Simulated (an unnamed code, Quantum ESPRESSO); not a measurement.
# Quantum ESPRESSO and the unnamed code on the carriers of KZnCl3 (invented, perovskite type), part 2 of 5

Aim: do two plane-wave programs agree on the gap, masses and deformation potentials of KZnCl3 (invented, perovskite type)?

Quantum ESPRESSO 7.5 and the unnamed code; DFT PBEsol, scalar-relativistic, plane waves, GBRV ultrasoft pseudopotentials (the session's first sound run).

So far, gap on the ground-state mesh (eV): step 2 (ground state, Quantum ESPRESSO) 1.55.

### Step 3. Bands over the whole zone, Quantum ESPRESSO

A mesh of 10×10×10 points at fixed density shows where the extrema lie and feeds the interpolation.

nscf.in reads:

```
 &control
  verbosity = 'high'
    calculation='nscf',
    prefix='x',
    outdir='./tmp',
    pseudo_dir='./pseudo',
 /
 &system
  nbnd = 36
    ibrav=0,
    nat=5,
    ntyp=3,
    ecutwfc=45.0,
    ecutrho=270.0,
    occupations='fixed',
 /
 &electrons
  diago_full_acc = .true.
  diago_thr_init = 1.0d-9
    conv_thr=1.0d-12,
    mixing_beta=0.7,
    electron_maxstep=100,
 /
ATOMIC_SPECIES
 K      39.0983  K.upf
 Zn     65.3800  Zn.upf
 Cl     35.4500  Cl.upf
CELL_PARAMETERS angstrom
     4.863044324    0.000000000    0.000000000
     0.000000000    4.863044324    0.000000000
     0.000000000    0.000000000    4.863044324
ATOMIC_POSITIONS crystal
 K      0.000000000   0.000000000   0.000000000
 Zn     0.500000000   0.500000000   0.500000000
 Cl     0.500000000   0.500000000   0.000000000
 Cl     0.500000000   0.000000000   0.500000000
 Cl     0.000000000   0.500000000   0.500000000
K_POINTS automatic
 10 10 10 0 0 0
```

Started as:

```console
$ OMP_NUM_THREADS=1 mpirun -n 4 pw.x -nk 4 -in nscf.in > nscf.out
```

The log of the run:

```text
[banner, memory and clock lines left out]
Program PWSCF v.7.5

     Atomic positions and unit cell read from directory:
     ./tmp/x.save/

     Message from routine setup:
     using ibrav=0 with symmetry is DISCOURAGED, use correct ibrav instead

     G-vector sticks info

     bravais-lattice index     =            0
     lattice parameter (alat)  =       9.1898  a.u.
     unit-cell volume          =     776.1064 (a.u.)^3
     number of atoms/cell      =            5
     number of atomic types    =            3
     number of electrons       =        50.00
     number of Kohn-Sham states=           36
     kinetic-energy cutoff     =      45.0000  Ry
     charge density cutoff     =     270.0000  Ry
     Exchange-correlation= SLA  PW   PSX  PSC
                           (   1   4  10   8   0   0   0)

     celldm(1)=   9.189822  celldm(2)=   0.000000  celldm(3)=   0.000000
     celldm(4)=   0.000000  celldm(5)=   0.000000  celldm(6)=   0.000000

     crystal axes: (cart. coord. in units of alat)
               a(1) = (   1.000000   0.000000   0.000000 )
               a(2) = (   0.000000   1.000000   0.000000 )
               a(3) = (   0.000000   0.000000   1.000000 )

     reciprocal axes: (cart. coord. in units 2 pi/alat)
               b(1) = (  1.000000  0.000000  0.000000 )
               b(2) = (  0.000000  1.000000  0.000000 )
               b(3) = (  0.000000  0.000000  1.000000 )

     PseudoPot. # 1 for K  read from file:
     ./pseudo/K.upf
     Pseudo is Ultrasoft + core correction, Zval =  9.0
     Using radial grid of  841 points,  6 beta functions with:
                l(1) =   0
                l(2) =   0
                l(3) =   1
                l(4) =   1
                l(5) =   2
                l(6) =   2
     Q(r) pseudized with  6 coefficients,  rinner =    1.500   1.500   1.500
                                                       1.500   1.500

     PseudoPot. # 2 for Zn read from file:
     ./pseudo/Zn.upf
     Pseudo is Ultrasoft, Zval = 20.0
     Using radial grid of  943 points,  6 beta functions with:
                l(1) =   0
                l(2) =   0
                l(3) =   1
                l(4) =   1
                l(5) =   2
                l(6) =   2
     Q(r) pseudized with  8 coefficients,  rinner =    1.100   1.100   1.100
                                                       1.100   1.100

     PseudoPot. # 3 for Cl read from file:
     ./pseudo/Cl.upf
     Pseudo is Ultrasoft + core correction, Zval =  7.0
     Using radial grid of  909 points,  6 beta functions with:
                l(1) =   0
                l(2) =   0
                l(3) =   1
                l(4) =   1
                l(5) =   2
                l(6) =   2
     Q(r) pseudized with  8 coefficients,  rinner =    1.300   1.300   1.300
                                                       1.300   1.300

     atomic species   valence    mass     pseudopotential
     K                 9.00    39.09830     K ( 1.00)
     Zn               20.00    65.38000     Zn( 1.00)
     Cl                7.00    35.45000     Cl( 1.00)

     48 Sym. Ops., with inversion, found

   Cartesian axes

     site n.     atom                  positions (alat units)
         1        K      tau(   1) = (   0.0000000   0.0000000   0.0000000  )
         2        Zn     tau(   2) = (   0.5000000   0.5000000   0.5000000  )
         3        Cl     tau(   3) = (   0.5000000   0.5000000   0.0000000  )
         4        Cl     tau(   4) = (   0.5000000   0.0000000   0.5000000  )
         5        Cl     tau(   5) = (   0.0000000   0.5000000   0.5000000  )

   Crystallographic axes

     site n.     atom                  positions (cryst. coord.)
         1        K      tau(   1) = (  0.0000000  0.0000000  0.0000000  )
         2        Zn     tau(   2) = (  0.5000000  0.5000000  0.5000000  )
         3        Cl     tau(   3) = (  0.5000000  0.5000000  0.0000000  )
         4        Cl     tau(   4) = (  0.5000000  0.0000000  0.5000000  )
         5        Cl     tau(   5) = (  0.0000000  0.5000000  0.5000000  )

     number of k points=    56
                       cart. coord. in units 2pi/alat
        k(    1) = (   0.0000000   0.0000000   0.0000000), wk =   0.0020000
        k(    2) = (   0.0000000   0.0000000   0.1000000), wk =   0.0120000
        k(    3) = (   0.0000000   0.0000000   0.2000000), wk =   0.0120000
        k(    4) = (   0.0000000   0.0000000   0.3000000), wk =   0.0120000
        k(    5) = (   0.0000000   0.0000000   0.4000000), wk =   0.0120000
        k(    6) = (   0.0000000   0.0000000  -0.5000000), wk =   0.0060000
        [...]

                       cryst. coord.
        k(    1) = (   0.0000000   0.0000000   0.0000000), wk =   0.0020000
        k(    2) = (   0.0000000   0.0000000   0.1000000), wk =   0.0120000
        k(    3) = (   0.0000000   0.0000000   0.2000000), wk =   0.0120000
        k(    4) = (   0.0000000   0.0000000   0.3000000), wk =   0.0120000
        k(    5) = (   0.0000000   0.0000000   0.4000000), wk =   0.0120000
        k(    6) = (   0.0000000   0.0000000  -0.5000000), wk =   0.0060000
        [...]

     Dense  grid:    57873 G-vectors     FFT dimensions: (  50,  50,  50)

     Smooth grid:    31559 G-vectors     FFT dimensions: (  40,  40,  40)

     The potential is recalculated from file :
     ./tmp/x.save/charge-density

     negative rho (up, down):  4.429E-02 0.000E+00
     Starting wfcs are   33 randomized atomic wfcs +    3 random wfcs

     Band Structure Calculation
     Davidson diagonalization with overlap

     Computing kpt #:     1  of    14 on this pool

     Computing kpt #:     2  of    14 on this pool

     Computing kpt #:     3  of    14 on this pool

     Computing kpt #:     4  of    14 on this pool
     c_bands:  1 eigenvalues not converged

     Computing kpt #:     5  of    14 on this pool

     Computing kpt #:     6  of    14 on this pool

     Computing kpt #:     7  of    14 on this pool

     Computing kpt #:     8  of    14 on this pool

     Computing kpt #:     9  of    14 on this pool

     Computing kpt #:    10  of    14 on this pool

     Computing kpt #:    11  of    14 on this pool

     Computing kpt #:    12  of    14 on this pool

     Computing kpt #:    13  of    14 on this pool

     Computing kpt #:    14  of    14 on this pool

     ethr =  1.00E-09,  avg # of iterations = 61.5

     End of band structure calculation

          k = 0.0000 0.0000 0.0000 (  3911 PWs)   bands (ev):

  -120.2035 -74.5495 -74.5495 -74.5495 -24.0864 -10.5321  -9.4364  -9.4364
    -7.6373  -7.6373  -7.6373  -1.5366  -1.5366  -1.5366  -1.3502  -1.3502
     0.0761   0.0761   0.0761   2.7291   2.7291   2.7291   3.0545   3.0545
     3.0545   5.1371   9.0117  10.4661  10.4661  11.3771  11.3771  11.3771
    14.8136  14.8136  14.8136  16.6227

          k = 0.0000 0.0000 0.1000 (  3927 PWs)   bands (ev):

  -120.2035 -74.5496 -74.5495 -74.5495 -24.0863 -10.5121  -9.4591  -9.4353
    -7.6366  -7.6366  -7.6305  -1.5429  -1.5429  -1.5365  -1.4646  -1.3502
     0.0983   0.0983   0.1770   2.6997   2.7108   2.7108   2.8935   3.0319
     3.0319   5.4004   9.1534  10.5448  10.5906  11.4271  11.4871  11.4871
    14.6565  14.8479  14.8479  16.1651

          k = 0.0000 0.0000 0.2000 (  3940 PWs)   bands (ev):

  -120.2035 -74.5496 -74.5495 -74.5495 -24.0860 -10.4554  -9.5218  -9.4324
    -7.6347  -7.6347  -7.6132  -1.7104  -1.5590  -1.5590  -1.5362  -1.3500
     0.1578   0.1578   0.3977   2.5459   2.6248   2.6564   2.6564   2.9786
     2.9786   6.0526   9.5455  10.7636  10.9350  11.5755  11.8049  11.8049
    14.2556  14.9442  14.9442  15.1261

          k = 0.0000 0.0000 0.3000 (  3960 PWs)   bands (ev):

  -120.2036 -74.5496 -74.5496 -74.5496 -24.0856 -10.3738  -9.6097  -9.4289
    -7.6324  -7.6324  -7.5937  -1.9539  -1.5779  -1.5779  -1.5359  -1.3498
     0.2343   0.2343   0.6400   2.1722   2.5360   2.5762   2.5762   2.9238
     2.9238   6.9084  10.1008  11.0516  11.4110  11.8159  12.2973  12.2973
    13.7446  13.8281  15.0518  15.0521

     [... levels at further points cut ...]
          k =-0.5000-0.5000-0.5000 (  3912 PWs)   bands (ev):

  -120.2035 -74.5495 -74.5495 -74.5495 -24.0832  -9.7036  -9.7036  -9.7036
    -7.6670  -7.6670  -7.6670  -2.4207  -2.1492  -2.1492  -1.6846  -1.6846
    -1.6846   1.4584   1.4584   1.4584   3.5748   3.5748   3.5868   3.5868
     3.5868   9.8370   9.8370   9.8370  10.1827  12.4800  12.6753  12.6753
    12.6753  13.7110  13.7110  15.2516

     highest occupied, lowest unoccupied level (ev):     3.5868    5.1371

     XML data file, pseudopotentials, collected wavefunctions
```

Numbers from this step:

* gap on the band mesh: 1.550 eV

[end of part 2 of 5]

[Launcher and loader lines and one remark on files are left out of these logs.]

[Logs are printed without paths, hosts, clocks, repeated set-up lines and the standing remarks that a program may print on its own settings, such as how far it seeks lower states.]

[Hosts, paths, dates, database ids (printed as entryN), source tags and the programs' standing remarks are cut or masked in the printed files.]
